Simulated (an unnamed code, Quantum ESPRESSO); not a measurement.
# Evanescent states of TlBr, caesium chloride type, lattice constant set to 4.118 Å, part 2 of 3

How good a tunnel barrier is TlBr, caesium chloride type, lattice constant set to 4.118 Å?

Quantum ESPRESSO 7.5; plane-wave DFT, LDA, GBRV ultrasoft pseudopotentials; cross-check by the unnamed code with PAW datasets.

So far. Step 2 (SCF with pw.x): The run needed 9 iterations to bring the estimated error under 1e-09 Ry.

## Step 3: Complex band structure

Level of this step: complex band structure by pwcond; plane-wave DFT, LDA, GBRV ultrasoft pseudopotentials (Quantum ESPRESSO).

ikind = 0 solves one period of the crystal for all kz, real and complex, at each energy and k across. ewind and epsproj trim the two-dimensional plane-wave basis; nz1 sets the subslabs.

Input file cbs.in:

```
&inputcond
  outdir = './out'
  prefixl = 'scf'
  band_file = 'cbs'
  ikind = 0
  ewind = 4.0
  epsproj = 1e-05
  nz1 = 7
  energy0 = 7.44
  denergy = -0.24
/
4
  0.00000000 0.00000000 1.00000000
  0.50000000 0.00000000 1.00000000
  0.50000000 0.50000000 1.00000000
  0.25000000 0.00000000 1.00000000
40
```

The run is started by

```console
> OMP_NUM_THREADS=1 mpirun -n 2 pwcond.x -in cbs.in > cbs.out
```

Output:

```text
[banner, memory and clock lines left out]
Program PWCOND v.7.5 starts

          URL

     ./out/scf.save/

     IMPORTANT: XC functional enforced from input :
     Exchange-correlation= PZ
                           (   1   1   0   0   0   0   0)
     Any further DFT definition will be discarded
     Please, verify this is what you really want

     Check: negative core charge=   -0.000006

     negative rho (up, down):  4.997E-02 0.000E+00
     Reading collected, re-writing distributed wavefunctions

===== INPUT FILE containing the left lead =====

     GEOMETRY:

     lattice parameter (alat)  =       7.7819  a.u.
     the volume                =     471.2546 (a.u.)^3
     the cross section         =      60.5578 (a.u.)^2
     l of the unit cell        =       1.0000 (alat)
     number of atoms/cell      =            2
     number of atomic types    =            2

     crystal axes: (cart. coord. in units of alat)
               a(1) = (  1.0000  0.0000  0.0000 )
               a(2) = (  0.0000  1.0000  0.0000 )
               a(3) = (  0.0000  0.0000  1.0000 )

   Cartesian axes

     site n.     atom                  positions (alat units)
          1        Tl     tau(  1)=(  0.0000  0.0000  1.0000  )
          2        Br     tau(  2)=(  0.5000  0.5000  0.5000  )

     nr1s                      =           32
     nr2s                      =           32
     nr3s                      =           32
     nr1sx                     =           32
     nr2sx                     =           32
     nr3sx                     =           32
     nr1                       =           36
     nr2                       =           36
     nr3                       =           36
     nr1x                      =           36
     nr2x                      =           36
     nr3x                      =           36

 _______________________________
  Radii of nonlocal spheres:

     type       ibeta     ang. mom.          radius (alat units)
       Tl         1         0                    0.3023
       Tl         2         0                    0.3023
       Tl         3         1                    0.3023
       Tl         4         1                    0.3023
       Tl         5         2                    0.3023
       Tl         6         2                    0.3023
       Br         1         0                    0.2585
       Br         2         0                    0.2585
       Br         3         1                    0.2585
       Br         4         1                    0.2585
       Br         5         2                    0.2585
       Br         6         2                    0.2585
----- General information -----

----- Complex band structure calculation -----

     nrx                       =           32
     nry                       =           32
     nz1                       =            7

     energy0               =         7.4E+00
     denergy               =        -2.4E-01
     nenergy               =         40
     ecut2d                =         4.0E+01
     ewind                 =         4.0E+00
     epsproj               =         1.0E-05

     number of k_|| points=    4
                       cryst. coord.
        k(    1) = (   0.0000000   0.0000000), wk =   0.2500000
        k(    2) = (   0.5000000   0.0000000), wk =   0.2500000
        k(    3) = (   0.5000000   0.5000000), wk =   0.2500000
        k(    4) = (   0.2500000   0.0000000), wk =   0.2500000
----- Information about left lead -----

     nocros                   =           18
     noins                    =           18
     norb                     =           54
     norbf                    =           54
     nrz                      =           32

      iorb      type   ibeta   ang. mom.   m       position (alat)
        1        1       1        0        1   taunew(   1)=(  0.0000  0.0000  0.0000)
        2        1       2        0        1   taunew(   2)=(  0.0000  0.0000  0.0000)
        3        1       3        1        1   taunew(   3)=(  0.0000  0.0000  0.0000)
        4        1       3        1        2   taunew(   4)=(  0.0000  0.0000  0.0000)
        5        1       3        1        3   taunew(   5)=(  0.0000  0.0000  0.0000)
        6        1       4        1        1   taunew(   6)=(  0.0000  0.0000  0.0000)
        7        1       4        1        2   taunew(   7)=(  0.0000  0.0000  0.0000)
        8        1       4        1        3   taunew(   8)=(  0.0000  0.0000  0.0000)
        9        1       5        2        1   taunew(   9)=(  0.0000  0.0000  0.0000)
       10        1       5        2        2   taunew(  10)=(  0.0000  0.0000  0.0000)
       11        1       5        2        3   taunew(  11)=(  0.0000  0.0000  0.0000)
       12        1       5        2        4   taunew(  12)=(  0.0000  0.0000  0.0000)
       13        1       5        2        5   taunew(  13)=(  0.0000  0.0000  0.0000)
       14        1       6        2        1   taunew(  14)=(  0.0000  0.0000  0.0000)
       15        1       6        2        2   taunew(  15)=(  0.0000  0.0000  0.0000)
       16        1       6        2        3   taunew(  16)=(  0.0000  0.0000  0.0000)
       17        1       6        2        4   taunew(  17)=(  0.0000  0.0000  0.0000)
       18        1       6        2        5   taunew(  18)=(  0.0000  0.0000  0.0000)
       19        2       1        0        1   taunew(  19)=(  0.5000  0.5000  0.5000)
       20        2       2        0        1   taunew(  20)=(  0.5000  0.5000  0.5000)
       21        2       3        1        1   taunew(  21)=(  0.5000  0.5000  0.5000)
       22        2       3        1        2   taunew(  22)=(  0.5000  0.5000  0.5000)
       23        2       3        1        3   taunew(  23)=(  0.5000  0.5000  0.5000)
       24        2       4        1        1   taunew(  24)=(  0.5000  0.5000  0.5000)
       25        2       4        1        2   taunew(  25)=(  0.5000  0.5000  0.5000)
       26        2       4        1        3   taunew(  26)=(  0.5000  0.5000  0.5000)
       27        2       5        2        1   taunew(  27)=(  0.5000  0.5000  0.5000)
       28        2       5        2        2   taunew(  28)=(  0.5000  0.5000  0.5000)
       29        2       5        2        3   taunew(  29)=(  0.5000  0.5000  0.5000)
       30        2       5        2        4   taunew(  30)=(  0.5000  0.5000  0.5000)
       31        2       5        2        5   taunew(  31)=(  0.5000  0.5000  0.5000)
       32        2       6        2        1   taunew(  32)=(  0.5000  0.5000  0.5000)
       33        2       6        2        2   taunew(  33)=(  0.5000  0.5000  0.5000)
       34        2       6        2        3   taunew(  34)=(  0.5000  0.5000  0.5000)
       35        2       6        2        4   taunew(  35)=(  0.5000  0.5000  0.5000)
       36        2       6        2        5   taunew(  36)=(  0.5000  0.5000  0.5000)
       37        1       1        0        1   taunew(  37)=(  0.0000  0.0000  1.0000)
       38        1       2        0        1   taunew(  38)=(  0.0000  0.0000  1.0000)
       39        1       3        1        1   taunew(  39)=(  0.0000  0.0000  1.0000)
       40        1       3        1        2   taunew(  40)=(  0.0000  0.0000  1.0000)
       41        1       3        1        3   taunew(  41)=(  0.0000  0.0000  1.0000)
       42        1       4        1        1   taunew(  42)=(  0.0000  0.0000  1.0000)
       43        1       4        1        2   taunew(  43)=(  0.0000  0.0000  1.0000)
       44        1       4        1        3   taunew(  44)=(  0.0000  0.0000  1.0000)
       45        1       5        2        1   taunew(  45)=(  0.0000  0.0000  1.0000)
       46        1       5        2        2   taunew(  46)=(  0.0000  0.0000  1.0000)
       47        1       5        2        3   taunew(  47)=(  0.0000  0.0000  1.0000)
       48        1       5        2        4   taunew(  48)=(  0.0000  0.0000  1.0000)
       49        1       5        2        5   taunew(  49)=(  0.0000  0.0000  1.0000)
       50        1       6        2        1   taunew(  50)=(  0.0000  0.0000  1.0000)
       51        1       6        2        2   taunew(  51)=(  0.0000  0.0000  1.0000)
       52        1       6        2        3   taunew(  52)=(  0.0000  0.0000  1.0000)
       53        1       6        2        4   taunew(  53)=(  0.0000  0.0000  1.0000)
       54        1       6        2        5   taunew(  54)=(  0.0000  0.0000  1.0000)
    k slab    z(k)  z(k+1)     crossing(iorb=1,norb)
    1   0.0000 0.0312 0.0312   111111111111111111000000000000000000000000000000000000
    2   0.0312 0.0625 0.0312   111111111111111111000000000000000000000000000000000000
    3   0.0625 0.0938 0.0312   111111111111111111000000000000000000000000000000000000
    4   0.0938 0.1250 0.0312   111111111111111111000000000000000000000000000000000000
    5   0.1250 0.1562 0.0312   111111111111111111000000000000000000000000000000000000
    6   0.1562 0.1875 0.0312   111111111111111111000000000000000000000000000000000000
    7   0.1875 0.2188 0.0312   111111111111111111000000000000000000000000000000000000
    8   0.2188 0.2500 0.0312   111111111111111111111111111111111111000000000000000000
    9   0.2500 0.2812 0.0312   111111111111111111111111111111111111000000000000000000
   10   0.2812 0.3125 0.0312   111111111111111111111111111111111111000000000000000000
   11   0.3125 0.3438 0.0312   000000000000000000111111111111111111000000000000000000
   12   0.3438 0.3750 0.0312   000000000000000000111111111111111111000000000000000000
   13   0.3750 0.4062 0.0312   000000000000000000111111111111111111000000000000000000
   14   0.4062 0.4375 0.0312   000000000000000000111111111111111111000000000000000000
   15   0.4375 0.4688 0.0312   000000000000000000111111111111111111000000000000000000
   16   0.4688 0.5000 0.0312   000000000000000000111111111111111111000000000000000000
   17   0.5000 0.5312 0.0312   000000000000000000111111111111111111000000000000000000
   18   0.5312 0.5625 0.0312   000000000000000000111111111111111111000000000000000000
   19   0.5625 0.5938 0.0312   000000000000000000111111111111111111000000000000000000
   20   0.5938 0.6250 0.0312   000000000000000000111111111111111111000000000000000000
   21   0.6250 0.6562 0.0312   000000000000000000111111111111111111000000000000000000
   22   0.6562 0.6875 0.0312   000000000000000000111111111111111111000000000000000000
   23   0.6875 0.7188 0.0312   000000000000000000111111111111111111111111111111111111
   24   0.7188 0.7500 0.0312   000000000000000000111111111111111111111111111111111111
   25   0.7500 0.7812 0.0312   000000000000000000111111111111111111111111111111111111
   26   0.7812 0.8125 0.0312   000000000000000000000000000000000000111111111111111111
   27   0.8125 0.8438 0.0312   000000000000000000000000000000000000111111111111111111
   28   0.8438 0.8750 0.0312   000000000000000000000000000000000000111111111111111111
   29   0.8750 0.9062 0.0312   000000000000000000000000000000000000111111111111111111
   30   0.9062 0.9375 0.0312   000000000000000000000000000000000000111111111111111111
   31   0.9375 0.9688 0.0312   000000000000000000000000000000000000111111111111111111
   32   0.9688 1.0000 0.0312   000000000000000000000000000000000000111111111111111111
 ngper, shell number =          193          29
 ngper, n2d =          193         100
---  E-Ef =    7.4400000  k =    0.0000000   0.0000000
---  ie =          1  ik =          1
 Nchannels of the left tip =            2
 Right moving states:
   k1(2pi/a)   k2(2pi/a)   E-Ef (eV)
   0.0547816   0.0000000   7.4400000
   0.2236934   0.0000000   7.4400000
 Left moving states:
   k1(2pi/a)   k2(2pi/a)   E-Ef (eV)
  -0.0547815   0.0000000   7.4400000
  -0.2236934  -0.0000000   7.4400000

---  E-Ef =    7.2000000  k =    0.0000000   0.0000000
---  ie =          2  ik =          1
 Nchannels of the left tip =            2
 Right moving states:
   k1(2pi/a)   k2(2pi/a)   E-Ef (eV)
   0.0209955   0.0000000   7.2000000
   0.1088414   0.0000000   7.2000000
 Left moving states:
   k1(2pi/a)   k2(2pi/a)   E-Ef (eV)
  -0.0209954   0.0000000   7.2000000
  -0.1088414  -0.0000000   7.2000000
[... further energies and points left out ...]
---  E-Ef =   -1.6800000  k =    0.2500000   0.0000000
---  ie =         39  ik =          4
 Nchannels of the left tip =            2
 Right moving states:
   k1(2pi/a)   k2(2pi/a)   E-Ef (eV)
  -0.2693490  -0.0000000  -1.6800000
   0.4112311   0.0000000  -1.6800000
 Left moving states:
   k1(2pi/a)   k2(2pi/a)   E-Ef (eV)
   0.2693488  -0.0000000  -1.6800000
  -0.4112309   0.0000000  -1.6800000

---  E-Ef =   -1.9200000  k =    0.2500000   0.0000000
---  ie =         40  ik =          4
 Nchannels of the left tip =            0
 Right moving states:
   k1(2pi/a)   k2(2pi/a)   E-Ef (eV)
 Left moving states:
   k1(2pi/a)   k2(2pi/a)   E-Ef (eV)

Note: The following floating-point exceptions are signalling: IEEE_UNDERFLOW_FLAG IEEE_DENORMAL
Note: The following floating-point exceptions are signalling: IEEE_UNDERFLOW_FLAG IEEE_DENORMAL
```

Numbers from this step:

| Property | Result |
| --- | --- |
| peak of the smallest κ at the zone centre | 0.172 Å⁻¹ |
| energy of the peak at the zone centre | 0.72 eV |
| peak of the smallest κ at (1/2, 0) | 0.192 Å⁻¹ |
| peak of the smallest κ at (1/2, 1/2) | 0.328 Å⁻¹ |
| peak of the smallest κ at (1/4, 0) | 0.401 Å⁻¹ |

K across = (0, 0) in the cell's reciprocal vectors; values within 0.0025 1/Å of each other count once, columns are sorted by size at each energy, a dash where no further value was kept. Im kz of the slowest decaying states against energy, zero at the highest filled level of the SCF mesh:

```tsv
energy (eV)	decay 1 (Å⁻¹)	decay 2 (Å⁻¹)	decay 3 (Å⁻¹)
-1.92	0.504	0.671	1.50
-1.68	0.47	0.607	1.50
-1.44	0.429	0.527	1.49
-1.20	0.373	0.418	1.47
-0.96	0.231	0.278	1.46
-0.72	0.392	1.45	1.51
-0.48	0.446	1.44	1.51
-0.24	0.297	0.475	1.42
0.00	0.012	0.399	0.494
0.24	0.129	0.46	0.507
0.72	0.172	0.523	0.53
0.96	0.171	0.527	0.551
1.20	0.159	0.529	0.565
1.44	0.137	0.531	0.574
1.68	0.1	0.53	0.579
1.92	0.529	0.581	1.29
2.16	0.526	0.58	1.28
2.40	0.523	0.576	1.26
2.64	0.518	0.57	1.25
2.88	0.513	0.561	1.23
3.12	0.506	0.549	1.20
3.36	0.499	0.534	1.16
3.60	0.491	0.517	1.12
3.84	0.482	0.497	1.08
4.08	0.472	1.03	1.15
4.32	0.445	0.461	0.991
4.56	0.412	0.449	0.946
4.80	0.372	0.436	0.9
5.28	0.254	0.408	0.801
5.52	0.143	0.392	0.747
5.76	0.374	0.689	1.00
6.00	0.356	0.626	0.977
6.24	0.335	0.556	0.952
6.48	0.314	0.476	0.926
6.72	0.291	0.378	0.898
6.96	0.031	0.211	0.242
7.20	0.246	0.3	0.837
7.44	0.227	0.365	0.801
```

K across = (0, 0) in the cell's reciprocal vectors. Table of Re kz of states that move upwards by energy, zero at the highest filled level of the SCF mesh:

```tsv
energy (eV)	channel 1 (Å⁻¹)	channel 2 (Å⁻¹)	channel 3 (Å⁻¹)
-1.92	-	-	-
-1.68	-	-	-
-1.20	-	-	-
-0.96	-	-	-
-0.72	0.323	0.323	0.338
-0.24	0.596	-	-
0.00	-	-	-
0.24	-	-	-
0.72	-	-	-
0.96	-	-	-
1.20	-	-	-
1.68	-	-	-
1.92	-0.735	-	-
2.16	-0.647	-	-
2.64	-0.554	-	-
2.88	-0.516	-	-
3.36	-0.448	-	-
3.60	-0.417	-	-
3.84	-0.386	-	-
4.32	-0.327	-	-
4.56	-0.298	-	-
4.80	-0.270	-	-
5.28	-0.213	-	-
5.52	-0.185	-	-
5.76	-0.589	-0.589	-0.156
6.24	-0.358	-0.358	-0.0948
6.48	-0.247	-0.247	-0.0604
6.72	-0.0691	-0.0691	-0.0135
7.20	0.0320	0.166	-
7.44	0.0836	0.341	-
```

K across = (1/2, 0) in the cell's reciprocal vectors; values within 0.0025 1/Å of each other count once, columns are sorted by size at each energy, a dash where no further value was kept. The Im kz of the slowest decaying states by energy, zero at the highest filled level of the SCF mesh:

```tsv
energy (eV)	decay 1 (Å⁻¹)	decay 2 (Å⁻¹)	decay 3 (Å⁻¹)
-1.92	1.14	1.15	1.18
-1.68	1.11	1.13	1.14
-1.44	1.04	1.11	1.12
-1.20	0.951	1.09	1.11
-0.96	0.84	1.08	1.10
-0.72	0.679	1.06	1.08
-0.48	0.276	1.04	1.07
-0.24	0.114	0.482	1.02
0.00	0.008	0.155	0.679
0.24	0.177	0.183	0.771
0.72	0.192	0.314	0.863
0.96	0.187	0.362	0.888
1.20	0.174	0.407	0.906
1.44	0.151	0.45	0.885
1.68	0.112	0.496	0.864
1.92	0.549	0.842	0.873
2.16	0.626	0.82	0.848
2.40	0.735	0.798	0.823
2.64	0.711	0.776	0.796
2.88	0.685	0.754	0.767
3.12	0.657	0.732	0.737
3.36	0.626	0.705	0.711
3.60	0.593	0.67	0.689
3.84	0.555	0.633	0.668
4.08	0.511	0.593	0.647
4.32	0.453	0.549	0.626
4.56	0.236	0.48	0.499
4.80	0.105	0.443	0.564
5.28	0.184	0.29	0.544
5.52	0.159	0.202	0.522
5.76	0.114	0.213	0.5
6.00	0.173	0.217	0.478
6.24	0.206	0.215	0.454
6.48	0.208	0.227	0.428
6.72	0.195	0.241	0.401
6.96	0.06	0.174	0.249
7.20	0.142	0.161	0.254
7.44	0.088	0.207	0.256
```

K across = (1/2, 1/2) in the cell's reciprocal vectors; values within 0.0025 1/Å of each other count once, columns are sorted by size at each energy, a dash where no further value was kept. Im kz of the slowest decaying states against energy, zero at the highest filled level of the SCF mesh:

```tsv
energy (eV)	decay 1 (Å⁻¹)	decay 2 (Å⁻¹)	decay 3 (Å⁻¹)
-1.92	0.344	0.348	1.59
-1.68	0.254	0.36	1.58
-1.20	0.196	0.376	1.56
-0.96	0.262	0.378	1.55
-0.72	0.3	0.377	1.54
-0.24	0.146	0.339	0.366
0.00	0.236	0.346	0.357
0.24	0.29	0.345	1.50
0.72	0.315	0.334	0.356
0.96	0.295	0.32	0.378
1.20	0.273	0.302	0.395
1.68	0.214	0.244	0.418
1.92	0.173	0.201	0.425
2.16	0.115	0.136	0.431
2.64	0.436	1.38	1.56
2.88	0.436	1.36	1.56
3.36	0.431	1.33	1.54
3.60	0.427	1.32	1.54
3.84	0.422	1.30	1.53
4.32	0.407	1.27	1.51
4.56	0.398	1.26	1.50
4.80	0.119	0.387	1.24
5.28	0.22	0.362	1.21
5.52	0.249	0.347	1.19
5.76	0.273	0.33	1.17
6.24	0.289	0.306	1.14
6.48	0.265	0.318	1.12
6.72	0.236	0.327	1.10
7.20	0.07	0.159	0.338
7.44	0.091	0.094	0.34
```

K across = (1/4, 0) in the cell's reciprocal vectors; values within 0.0025 1/Å of each other count once, columns are sorted by size at each energy, a dash where no further value was kept. Table of Im kz of the slowest decaying states by energy, zero at the highest filled level of the SCF mesh:

```tsv
energy (eV)	decay 1 (Å⁻¹)	decay 2 (Å⁻¹)	decay 3 (Å⁻¹)
-1.92	0.174	0.805	1.06
-1.44	0.102	0.679	1.01
-0.96	0.046	0.466	0.951
-0.48	0.885	1.33	1.44
-0.24	0.341	0.849	1.32
0.00	0.169	0.477	0.81
0.24	0.247	0.553	0.771
0.72	0.339	0.639	0.689
1.20	0.386	0.616	0.683
1.68	0.401	0.563	0.706
2.16	0.387	0.521	0.715
2.64	0.345	0.481	0.713
2.88	0.309	0.458	0.709
3.36	0.244	0.4	0.694
3.84	0.254	0.342	0.671
4.32	0.271	0.327	0.64
4.80	0.194	0.289	0.597
5.28	0.36	0.536	0.673
5.76	0.432	0.435	0.561
6.00	0.32	0.439	0.455
6.48	0.096	0.407	0.472
6.96	0.115	0.412	0.468
7.44	0.056	0.352	0.447
```

(Part 2 of 3 ends here.)

[Logs are printed without paths, hosts, clocks, repeated set-up lines and the standing remarks that a program may print on its own settings, such as how far it seeks lower states.]

[Hosts, paths, dates, database ids (printed as entryN), source tags and the programs' standing remarks are cut or masked in the printed files.]

[Maps of the electrostatic potential energy from the unnamed code leave out the sawtooth potential of an applied field or a dipole correction, so their vacuum need not be flat; planar profiles and work functions include it.]
